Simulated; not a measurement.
## cyanogen, between Au (111) faces with adatoms

Wanted: the relaxed junction, T(E), conductance and thermopower.

Program: an electronic-structure code. Level of theory: DFT PBE, plane waves, PAW; relaxation of a junction, electrodes held but for their tips, in the first sound run; inputs show where later runs differ. Results are calculated unless marked as measured.

## Step 1: Set-up

The cell holds 51 atoms: 47 Au, 2 N and 2 C. Its edges and angles: a = 8.825 Å, b = 8.825 Å, c = 22.379 Å, α = 90.0°, β = 90.0°, γ = 60.0°. Electrodes: Au (111) 3x3 face with an adatom; the apex atoms were set 8.305 Å apart; the free molecule is N#CC#N. Regions: lower lead, 28 atoms (28 Au); bridge, 4 atoms (2 N and 2 C); upper lead, 19 atoms (19 Au). The structure is stacked along c, and the current runs across the ab planes.

## Step 2: Relaxation of the scattering region

The bridge and the electrodes' tips relax, while 45 atoms stay at the lead's spacing, so that the ends still repeat as a lead.

Contents of input.yaml:

```yaml
crystal:
  lattice:
    - [8.8246926292, 0.0, 0.0]
    - [4.4123463146, 7.6424079975, 0.0]
    - [0.0, 0.0, 22.3790190291]
  atoms:
    - { symbol: Au, position: [0.833333333, 0.833333333, 0.0] }
    - { symbol: Au, position: [0.833333333, 0.166666667, 0.0] }
    - { symbol: Au, position: [0.833333333, 0.5, 0.0] }
    - { symbol: Au, position: [0.166666667, 0.833333333, 0.0] }
    - { symbol: Au, position: [0.166666667, 0.166666667, 0.0] }
    - { symbol: Au, position: [0.166666667, 0.5, 0.0] }
    - { symbol: Au, position: [0.5, 0.833333333, 0.0] }
    - { symbol: Au, position: [0.5, 0.166666667, 0.0] }
    - { symbol: Au, position: [0.5, 0.5, 0.0] }
    - { symbol: Au, position: [0.944444444, 0.944444444, 0.107322717] }
    - { symbol: Au, position: [0.944444444, 0.277777778, 0.107322717] }
    - { symbol: Au, position: [0.944444444, 0.611111111, 0.107322717] }
    - { symbol: Au, position: [0.277777778, 0.944444444, 0.107322717] }
    - { symbol: Au, position: [0.277777778, 0.277777778, 0.107322717] }
    - { symbol: Au, position: [0.277777778, 0.611111111, 0.107322717] }
    - { symbol: Au, position: [0.611111111, 0.944444444, 0.107322717] }
    - { symbol: Au, position: [0.611111111, 0.277777778, 0.107322717] }
    - { symbol: Au, position: [0.611111111, 0.611111111, 0.107322717] }
    - { symbol: Au, position: [0.055555556, 0.055555556, 0.214645433] }
    - { symbol: Au, position: [0.055555556, 0.388888889, 0.214645433] }
    - { symbol: Au, position: [0.055555556, 0.722222222, 0.214645433] }
    - { symbol: Au, position: [0.388888889, 0.055555556, 0.214645433] }
    - { symbol: Au, position: [0.388888889, 0.388888889, 0.214645433] }
    - { symbol: Au, position: [0.388888889, 0.722222222, 0.214645433] }
    - { symbol: Au, position: [0.722222222, 0.055555556, 0.214645433] }
    - { symbol: Au, position: [0.722222222, 0.388888889, 0.214645433] }
    - { symbol: Au, position: [0.722222222, 0.722222222, 0.214645433] }
    - { symbol: Au, position: [0.5, 0.5, 0.31445556] }
    - { symbol: "N", position: [0.500000008, 0.500000047, 0.413427727] }
    - { symbol: C, position: [0.500000012, 0.500000071, 0.465356537] }
    - { symbol: C, position: [0.499999915, 0.500000071, 0.534643464] }
    - { symbol: "N", position: [0.499999944, 0.500000046, 0.586572273] }
    - { symbol: Au, position: [0.5, 0.5, 0.68554444] }
    - { symbol: Au, position: [0.277777778, 0.277777778, 0.785354567] }
    - { symbol: Au, position: [0.277777778, 0.611111111, 0.785354567] }
    - { symbol: Au, position: [0.277777778, 0.944444444, 0.785354567] }
    - { symbol: Au, position: [0.611111111, 0.277777778, 0.785354567] }
    - { symbol: Au, position: [0.611111111, 0.611111111, 0.785354567] }
    - { symbol: Au, position: [0.611111111, 0.944444444, 0.785354567] }
    - { symbol: Au, position: [0.944444444, 0.277777778, 0.785354567] }
    - { symbol: Au, position: [0.944444444, 0.611111111, 0.785354567] }
    - { symbol: Au, position: [0.944444444, 0.944444444, 0.785354567] }
    - { symbol: Au, position: [0.388888889, 0.388888889, 0.892677283] }
    - { symbol: Au, position: [0.388888889, 0.722222222, 0.892677283] }
    - { symbol: Au, position: [0.388888889, 0.055555556, 0.892677283] }
    - { symbol: Au, position: [0.722222222, 0.388888889, 0.892677283] }
    - { symbol: Au, position: [0.722222222, 0.722222222, 0.892677283] }
    - { symbol: Au, position: [0.722222222, 0.055555556, 0.892677283] }
    - { symbol: Au, position: [0.055555556, 0.388888889, 0.892677283] }
    - { symbol: Au, position: [0.055555556, 0.722222222, 0.892677283] }
    - { symbol: Au, position: [0.055555556, 0.055555556, 0.892677283] }
kpoints:
  mp_grid: { grid: [2, 2, 1] }
scf:
  occupations: { method: fermi_dirac, width: 0.1 }
hamiltonian:
  xc: pbe
relax:
  constraints:
    - { sites: [0, 1, 2, 3, 4, 5, 6, 7, 8, 9, 10, 11, 12, 13, 14, 15, 16, 17, 18, 19, 20, 21, 22, 23, 24, 25, 26, 33, 34, 35, 36, 37, 38, 39, 40, 41, 42, 43, 44, 45, 46, 47, 48, 49, 50] }
  f_tol: 0.05
  max_steps: 35
```

Run with:

```sh
dft run input.yaml --threads 4 --pin off --max-ram 16384MiB --backend cpu --events-out ev --progress --plain --runs-dir out
```

Numbers of over 12 decimals in the logs are rounded to 6 here.

Output:

```text
Warning: the atoms were moved onto the symmetric positions of the space group found under crystal.symmetry.tolerance 1.0e-5 (fractional; no operation is sought that the atoms, as they stand in a round, miss by more than twice it, and no atom is moved by as much as it), and the run uses the moved positions. Before a round's move an operation carried an atom to 1.33e-6 Å from where it should land, the largest such dist [...]
Engine: dft, aarch64-unknown-linux-gnu
Pseudopotentials: kind: paw
Pseudopotential: Au, paw, valence charge 19, recommended cutoff 420 eV (normal), Au.paw
Pseudopotential: N, paw, valence charge 5, recommended cutoff 420 eV (normal), N.paw
Pseudopotential: C, paw, valence charge 4, recommended cutoff 420 eV (normal), C.paw
Functional definition: PBE
  parameter kappa = 0.804
  parameter beta = 0.066725
  exchange = pbe_x(kappa = kappa, mu = beta*pi^2/3)
  correlation = pbe_c(beta = beta)
Crystal: 51 atoms, lattice volume = 1509.284 Å³
Basis set: ecut = 420 eV, 29493 PW (Γ), exchange–correlation on 120×120×300 points (8 copies of the dense FFT grid, shifted against one another)
Bands: 547, of which v1, the nominal top of the filled ones, is band 456 counted from 1 (455 counted from 0)
Symmetry: 12 space group operations
Space group: P-3m1 (ITA 164), of the structure as read, at distance tolerance 1.1e-4 Å
k-points: 2 of 4
Non-local potential: Au, projectors of the file, l = 0: 3, l = 1: 2, l = 2: 2, l = 3: 1
Non-local potential: N, projectors of the file, l = 0: 2, l = 1: 2, l = 2: 1
Non-local potential: C, projectors of the file, l = 0: 2, l = 1: 2, l = 2: 1
PAW form: soft (Blöchl's): semilocal exchange-correlation on the pseudo side does not see the compensation charge
PAW one-centre angular grid: Au, 590 points (default); XC on 64 Gauss nodes
PAW one-centre angular grid: N, 110 points (default); XC on 64 Gauss nodes
PAW one-centre angular grid: C, 110 points (default); XC on 64 Gauss nodes
Initial density: superposition of atomic densities (neutral atoms: chi_scale 0, normalization atom), corrected by the library's trained network
Initial wavefunctions: pseudopotential atomic-orbital guess
Functional: x = pbe(κ = 0.804, μ = 0.219515), c = pbe(β = 0.066725)
SCF iter   1: F=—  HF=-619276.954575 eV  |F-HF|=—  |Δ(HF+E_count)|=         —  Δρ=4.57e-3  dr2=1.79e0  ethr=1.77e-3  ⟨swp⟩=6.0  Hψ=4168  notcnv=0  defer=82
preconditioner: auto → LDOS  [metal: Δε(μ)=0.030 eV  Ē_g=8.831 eV  σ=0.100 eV  W_gap=0.08  n_scr=412 (ndim 8)  ℏωp=22.1 eV  f_vac=0.376  D(μ)=33.58/eV (n_scr^D=212)  β→1.0]
SCF iter   2: F=—  HF=-619278.044196 eV  |F-HF|=—  |Δ(HF+E_count)|=    1.09e0  Δρ=2.38e-2  dr2=6.34e1  ethr=1.97e-4  ⟨swp⟩=3.0  Hψ=2438  notcnv=0  defer=124  recentre
SCF iter   3: F=—  HF=-619276.882179 eV  |F-HF|=—  |Δ(HF+E_count)|=    1.16e0  Δρ=3.57e-3  dr2=1.16e0  ethr=1.97e-4  ⟨swp⟩=3.0  Hψ=1876  notcnv=0  defer=121
SCF iter   4: F=—  HF=-619276.690264 eV  |F-HF|=—  |Δ(HF+E_count)|=   1.92e-1  Δρ=2.10e-3  dr2=4.35e-1  ethr=1.27e-4  ⟨swp⟩=1.5  Hψ=1279  notcnv=0  defer=124
SCF iter   5: F=—  HF=-619276.636735 eV  |F-HF|=—  |Δ(HF+E_count)|=   5.35e-2  Δρ=1.44e-3  dr2=2.45e-1  ethr=4.78e-5  ⟨swp⟩=2.0  Hψ=1236  notcnv=0  defer=124
SCF iter   6: F=—  HF=-619276.615648 eV  |F-HF|=—  |Δ(HF+E_count)|=   2.11e-2  Δρ=1.11e-3  dr2=1.17e-1  ethr=2.69e-5  ⟨swp⟩=2.0  Hψ=1265  notcnv=0  defer=120
SCF iter   7: F=—  HF=-619276.606490 eV  |F-HF|=—  |Δ(HF+E_count)|=   9.16e-3  Δρ=6.20e-4  dr2=4.26e-2  ethr=1.28e-5  ⟨swp⟩=2.0  Hψ=1042  notcnv=0  defer=120
SCF iter   8: F=—  HF=-619276.603124 eV  |F-HF|=—  |Δ(HF+E_count)|=   3.37e-3  Δρ=1.09e-4  dr2=7.81e-4  ethr=4.68e-6  ⟨swp⟩=1.5  Hψ=1290  notcnv=0  defer=120
SCF iter   9: F=—  HF=-619276.603143 eV  |F-HF|=—  |Δ(HF+E_count)|=   1.85e-5  Δρ=1.04e-4  dr2=1.11e-3  ethr=8.58e-8  ⟨swp⟩=2.0  Hψ=1729  notcnv=0  defer=120
SCF iter  10: F=—  HF=-619276.603062 eV  |F-HF|=—  |Δ(HF+E_count)|=   8.10e-5  Δρ=2.69e-5  dr2=7.47e-5  ethr=8.58e-8  ⟨swp⟩=2.0  Hψ=1519  notcnv=0  defer=120
SCF iter  11: F=-619276.603055 eV  HF=-619276.603055 eV  |F-HF|=2.74e-7  |Δ(HF+E_count)|=   6.38e-6  Δρ=2.22e-6  dr2=3.01e-7  ethr=6.86e-9  ⟨swp⟩=3.5  Hψ=2447  notcnv=0
SCF 1 converged in 11 iterations: F = -619276.603055 eV  dr2 = 3.01e-7
  greatest PAW one-centre occupation: 1.000 electrons in one spin orbital (limit 2), on the Au atom at site 37 (counted from 0), in its partial waves of l = 0
relax step   1: F+E_penalty+E_count = -619276.60305510 eV  Δ(F+E_penalty+E_count) = +0.000e0 eV  max|allowed force component| = 6.065e0 eV/Å  Δτ_max = 0.0000 Å  (11 SCF iters, dr2 threshold 6.25e-5 eV, accepted)
Initial density: handed on by an earlier stage of this run
Initial wavefunctions: those handed on with the density
iter 1 solved again at ethr=4.14e-4 eV; its pass at ethr=3.10e-3 eV (dr2=3.78e0 eV) is discarded
SCF iter   1: F=—  HF=-619277.266250 eV  |F-HF|=—  |Δ(HF+E_count)|=         —  Δρ=7.40e-3  dr2=4.10e0  ethr=4.14e-4  ⟨swp⟩=1.0  Hψ=3408  notcnv=0  defer=107
preconditioner: auto → LDOS  [metal: Δε(μ)=0.130 eV  Ē_g=8.740 eV  σ=0.100 eV  W_gap=0.29  n_scr=412 (ndim 8)  ℏωp=22.1 eV  f_vac=0.375  D(μ)=35.75/eV (n_scr^D=212)  β→1.0]
SCF iter   2: F=—  HF=-619277.076257 eV  |F-HF|=—  |Δ(HF+E_count)|=   1.90e-1  Δρ=2.26e-3  dr2=2.74e-1  ethr=4.14e-4  ⟨swp⟩=2.0  Hψ=1556  notcnv=0  defer=107
SCF iter   3: F=—  HF=-619277.069535 eV  |F-HF|=—  |Δ(HF+E_count)|=   6.72e-3  Δρ=1.20e-3  dr2=7.89e-2  ethr=3.01e-5  ⟨swp⟩=2.0  Hψ=1848  notcnv=0  defer=113
SCF iter   4: F=—  HF=-619277.063808 eV  |F-HF|=—  |Δ(HF+E_count)|=   5.73e-3  Δρ=5.15e-4  dr2=1.14e-2  ethr=8.67e-6  ⟨swp⟩=2.0  Hψ=1496  notcnv=0  defer=113
SCF iter   5: F=—  HF=-619277.062963 eV  |F-HF|=—  |Δ(HF+E_count)|=   8.45e-4  Δρ=2.14e-4  dr2=2.78e-3  ethr=1.25e-6  ⟨swp⟩=3.0  Hψ=2064  notcnv=0  defer=113
SCF iter   6: F=—  HF=-619277.062804 eV  |F-HF|=—  |Δ(HF+E_count)|=   1.59e-4  Δρ=8.58e-5  dr2=5.17e-4  ethr=3.05e-7  ⟨swp⟩=2.0  Hψ=1510  notcnv=0  defer=113
SCF iter   7: F=-619277.062856 eV  HF=-619277.062869 eV  |F-HF|=1.24e-5  |Δ(HF+E_count)|=   6.48e-5  Δρ=2.64e-5  dr2=2.14e-5  ethr=1.10e-8  ⟨swp⟩=3.0  Hψ=3791  notcnv=0
SCF 2 converged in 7 iterations: F = -619277.062856 eV  dr2 = 2.14e-5
relax step   2: F+E_penalty+E_count = -619277.06285629 eV  Δ(F+E_penalty+E_count) = -4.598e-1 eV  max|allowed force component| = 2.907e0 eV/Å  Δτ_max = 0.0588 Å  (7 SCF iters, dr2 threshold 1.00e-4 eV, accepted)
SCF iter   1: F=—  HF=-619277.307810 eV  |F-HF|=—  |Δ(HF+E_count)|=         —  Δρ=6.99e-3  dr2=4.10e0  ethr=2.25e-3  ⟨swp⟩=3.0  Hψ=2145  notcnv=0  defer=28
[...]
SCF iter   3: F=-619277.147654 eV  HF=-619277.147654 eV  |F-HF|=2.91e-9  |Δ(HF+E_count)|=   1.17e-6  Δρ=1.23e-6  dr2=1.78e-8  ethr=1.10e-11  ⟨swp⟩=4.0  Hψ=4736  notcnv=0
SCF 6 converged in 3 iterations: F = -619277.147654 eV  dr2 = 1.78e-8
relax step   6: F+E_penalty+E_count = -619277.14765377 eV  Δ(F+E_penalty+E_count) = -1.531e-6 eV  max|allowed force component| = 4.471e-2 eV/Å  Δτ_max = 0.0000 Å  (3 SCF iters, accepted)
SCF converged after 3 iterations
Free energy (F): -619277.147654 eV
Harris-Foulkes:  -619277.147654 eV  (|F-HF|=2.91e-9)
Internal energy: -619276.126423 eV  (E = F + TS)
E sigma→0 (E₀):  -619276.637038 eV
Entropy (-TS):   -1.021231 eV (-20.024 meV/atom)
Fermi energy:    8.968684 eV
--- Per-component energies (eV) ---
  E_band       = -19822.142909
  E_kinetic    = 28807.272077
  E_local      = -807201.672720  (includes V_loc(G=0)·N_el)
  E_nonlocal   = 3648.933217
  E_hartree    = 392564.041196
  E_xc         = -10889.804582
  E_vxc        = -13147.280148  (∫ρ·V_xc dr)
  E_paw        = -456674.933748  (= ΣΔE_a)
  E_vpaw       = -17057.527489  (= ΣTr[D̂ρ^β])
  E_aug_tail   = 0.065832  (compensation charges beyond the density's cutoff)
  E_ewald      = 230469.972304
  E_smearing   = -1.021231  (= −TS)
  E_closure    = 0.000000  (closes the sum)
  Σ components = -619277.147654   (vs F -619277.147654, Δ=0.00e0)
--- Forces (eV/Å), atoms counted from 1 ---
  atom   1  Au     0.00000000     0.00000000    -0.04358052
  atom   2  Au     0.01259289    -0.02181153    -0.00000000
  atom   3  Au     0.02518579     0.00000000     0.00000000
  atom   4  Au    -0.01259289     0.02181153     0.00000000
  atom   5  Au    -0.00000000    -0.00000000     0.04358052
  atom   6  Au    -0.02518579     0.00000000    -0.00000000
  atom   7  Au     0.01259289     0.02181153    -0.00000000
  atom   8  Au    -0.01259289    -0.02181153     0.00000000
  atom   9  Au     0.00000000     0.00000000     0.00000000
  atom  10  Au    -0.01446689    -0.00835246    -0.22361085
  atom  11  Au    -0.09514202     0.05493027    -0.15598244
  atom  12  Au    -0.00000000     0.01670493    -0.22361085
  atom  13  Au    -0.00000000    -0.10986055    -0.15598244
  atom  14  Au     0.09514202     0.05493027    -0.15598244
  atom  15  Au     0.00434114    -0.00250636    -0.33578945
  atom  16  Au     0.01446689    -0.00835246    -0.22361085
  atom  17  Au    -0.00000000     0.00501272    -0.33578945
  atom  18  Au    -0.00434114    -0.00250636    -0.33578945
  atom  19  Au    -0.00117758    -0.00067988     0.12248755
  atom  20  Au    -0.00000000     0.00135976     0.12248755
  atom  21  Au    -0.06927611     0.03999658     0.14854151
  atom  22  Au     0.00117758    -0.00067988     0.12248755
  atom  23  Au    -0.05019091    -0.02897774     0.44789626
  atom  24  Au     0.00000000     0.05795547     0.44789626
  atom  25  Au     0.00000000    -0.07999316     0.14854151
  atom  26  Au     0.05019091    -0.02897774     0.44789626
  atom  27  Au     0.06927611     0.03999658     0.14854151
  atom  28  Au    -0.00000000     0.00000000    -0.01207379
  atom  29  N      0.00000000    -0.00000000    -0.01428139
  atom  30  C      0.00000000    -0.00000000     0.04470978
  atom  31  C     -0.00000000     0.00000000    -0.04470978
  atom  32  N     -0.00000000     0.00000000     0.01428139
  atom  33  Au    -0.00000000    -0.00000000     0.01207379
  atom  34  Au    -0.06927611    -0.03999658    -0.14854151
  atom  35  Au    -0.05019091     0.02897774    -0.44789626
  atom  36  Au     0.00000000     0.07999316    -0.14854151
  atom  37  Au    -0.00000000    -0.05795547    -0.44789626
  atom  38  Au     0.05019091     0.02897774    -0.44789626
  atom  39  Au    -0.00117758     0.00067988    -0.12248755
  atom  40  Au     0.06927611    -0.03999658    -0.14854151
  atom  41  Au     0.00000000    -0.00135976    -0.12248755
  atom  42  Au     0.00117758     0.00067988    -0.12248755
  atom  43  Au     0.00434114     0.00250636     0.33578945
  atom  44  Au     0.00000000    -0.00501272     0.33578945
  atom  45  Au    -0.01446689     0.00835246     0.22361085
  atom  46  Au    -0.00434114     0.00250636     0.33578945
  atom  47  Au    -0.09514202    -0.05493027     0.15598244
  atom  48  Au     0.00000000     0.10986055     0.15598244
  atom  49  Au     0.00000000    -0.01670493     0.22361085
  atom  50  Au     0.09514202    -0.05493027     0.15598244
  atom  51  Au     0.01446689     0.00835246     0.22361085
  max |Σ_I F_I| component: 1.67e-16 eV/Å
--- Relaxed structure (6 steps of the walk, 6 accepted, 0 SCFs on fresh bases) ---
  F+E_penalty+E_count = -619277.14765377 eV   max|allowed force component| = 4.471e-2 eV/Å
  atoms:
    - { symbol: Au, position: [0.833333, 0.833333, -2.7347405384466756e-17] }
    - { symbol: Au, position: [0.833333, 0.166667, -2.7347405384466756e-17] }
    - { symbol: Au, position: [0.833333, 0.500000, -2.7347405384466756e-17] }
    - { symbol: Au, position: [0.166667, 0.833333333, -2.7347405384466756e-17] }
    - { symbol: Au, position: [0.166667, 0.166667, -2.7347405384466756e-17] }
    - { symbol: Au, position: [0.166667, 0.500000, -2.7347405384466756e-17] }
    - { symbol: Au, position: [0.500000, 0.833333333, -2.7347405384466756e-17] }
    - { symbol: Au, position: [0.500000, 0.166667, -2.7347405384466756e-17] }
    - { symbol: Au, position: [0.5, 0.500000, -2.7347405384466756e-17] }
    - { symbol: Au, position: [0.944444, 0.944444, 0.107323] }
    - { symbol: Au, position: [0.944444, 0.277777778, 0.107323] }
    - { symbol: Au, position: [0.944444, 0.611111, 0.107323] }
    - { symbol: Au, position: [0.277778, 0.944444, 0.107323] }
    - { symbol: Au, position: [0.277778, 0.277777778, 0.107323] }
    - { symbol: Au, position: [0.277778, 0.611111111, 0.107323] }
    - { symbol: Au, position: [0.611111, 0.944444, 0.107323] }
    - { symbol: Au, position: [0.611111111, 0.277777778, 0.107323] }
    - { symbol: Au, position: [0.611111, 0.611111111, 0.107323] }
    - { symbol: Au, position: [0.055556, 0.055556, 0.214645] }
    - { symbol: Au, position: [0.055556, 0.388889, 0.214645] }
    - { symbol: Au, position: [0.055556, 0.722222222, 0.214645] }
    - { symbol: Au, position: [0.388889, 0.055556, 0.214645] }
    - { symbol: Au, position: [0.388889, 0.388889, 0.214645] }
    - { symbol: Au, position: [0.388888889, 0.722222222, 0.214645] }
    - { symbol: Au, position: [0.722222222, 0.055556, 0.214645] }
    - { symbol: Au, position: [0.722222222, 0.388889, 0.214645] }
    - { symbol: Au, position: [0.722222, 0.722222222, 0.214645] }
    - { symbol: Au, position: [0.5, 0.500000, 0.316456] }
    - { symbol: N, position: [0.5, 0.500000, 0.416515] }
    - { symbol: C, position: [0.5, 0.500000, 0.469401] }
    - { symbol: C, position: [0.5, 0.500000, 0.530599] }
    - { symbol: N, position: [0.5, 0.500000, 0.583485] }
    - { symbol: Au, position: [0.5, 0.500000, 0.683544] }
    - { symbol: Au, position: [0.277778, 0.277777778, 0.785355] }
    - { symbol: Au, position: [0.277778, 0.611111111, 0.785355] }
    - { symbol: Au, position: [0.277778, 0.944444, 0.785355] }
    - { symbol: Au, position: [0.611111111, 0.277777778, 0.785355] }
    - { symbol: Au, position: [0.611111, 0.611111111, 0.785355] }
    - { symbol: Au, position: [0.611111, 0.944444, 0.785355] }
    - { symbol: Au, position: [0.944444, 0.277777778, 0.785355] }
    - { symbol: Au, position: [0.944444, 0.611111, 0.785355] }
    - { symbol: Au, position: [0.944444, 0.944444, 0.785355] }
    - { symbol: Au, position: [0.388889, 0.388889, 0.892677] }
    - { symbol: Au, position: [0.388888889, 0.722222222, 0.892677] }
    - { symbol: Au, position: [0.388889, 0.055556, 0.892677] }
    - { symbol: Au, position: [0.722222222, 0.388889, 0.892677] }
    - { symbol: Au, position: [0.722222, 0.722222222, 0.892677] }
    - { symbol: Au, position: [0.722222222, 0.055556, 0.892677] }
    - { symbol: Au, position: [0.055556, 0.388889, 0.892677] }
    - { symbol: Au, position: [0.055556, 0.722222222, 0.892677] }
    - { symbol: Au, position: [0.055556, 0.055556, 0.892677] }
```

It took 3.5 min on 4 threads of Arm Neoverse V1, shared host; peak memory 5.9 GiB.

This run has no spin polarisation although its electron count is odd.

Relaxation path:

| step | energy less that of the first step (eV) | largest force component (eV/Å) |
| --- | --- | --- |
| 1 | 0.0000 | 6.0648 |
| 2 | -0.4598 | 2.9068 |
| 3 | -0.5260 | 1.2766 |
| 4 | -0.5431 | 0.3183 |
| 5 | -0.5446 | 0.0441 |
| 6 | -0.5446 | 0.0447 |

The run keeps the 12 symmetry operations that it works with, so distortions that break them were not tested.

The atoms that moved most (Å):

| atom | dx | dy | dz | length |
| --- | --- | --- | --- | --- |
| C31 | 0.000 | 0.000 | -0.091 | 0.091 |
| C30 | 0.000 | 0.000 | 0.091 | 0.091 |
| N32 | 0.000 | 0.000 | -0.069 | 0.069 |
| N29 | 0.000 | 0.000 | 0.069 | 0.069 |
| Au33 | 0.000 | 0.000 | -0.045 | 0.045 |
| Au28 | 0.000 | 0.000 | 0.045 | 0.045 |

Numbers from this step:

```yaml
energy_at_zero_smearing: -619276.6370 eV
```

The largest force component on a free atom ends at 0.045 eV/Å, under the limit of 0.05. The apex atoms end 8.22 Å apart, and their nearest bridge atoms lie at 2.24 Å (Au–N) and 2.24 Å (Au–N).

(Part 1 of 3 ends here.)

[Logs are printed without paths, hosts, clocks, repeated set-up lines and the standing remarks that a program may print on its own settings, such as how far it seeks lower states.]

[Hosts, paths, dates, database ids (printed as entryN), source tags and the programs' standing remarks are cut or masked in the printed files.]
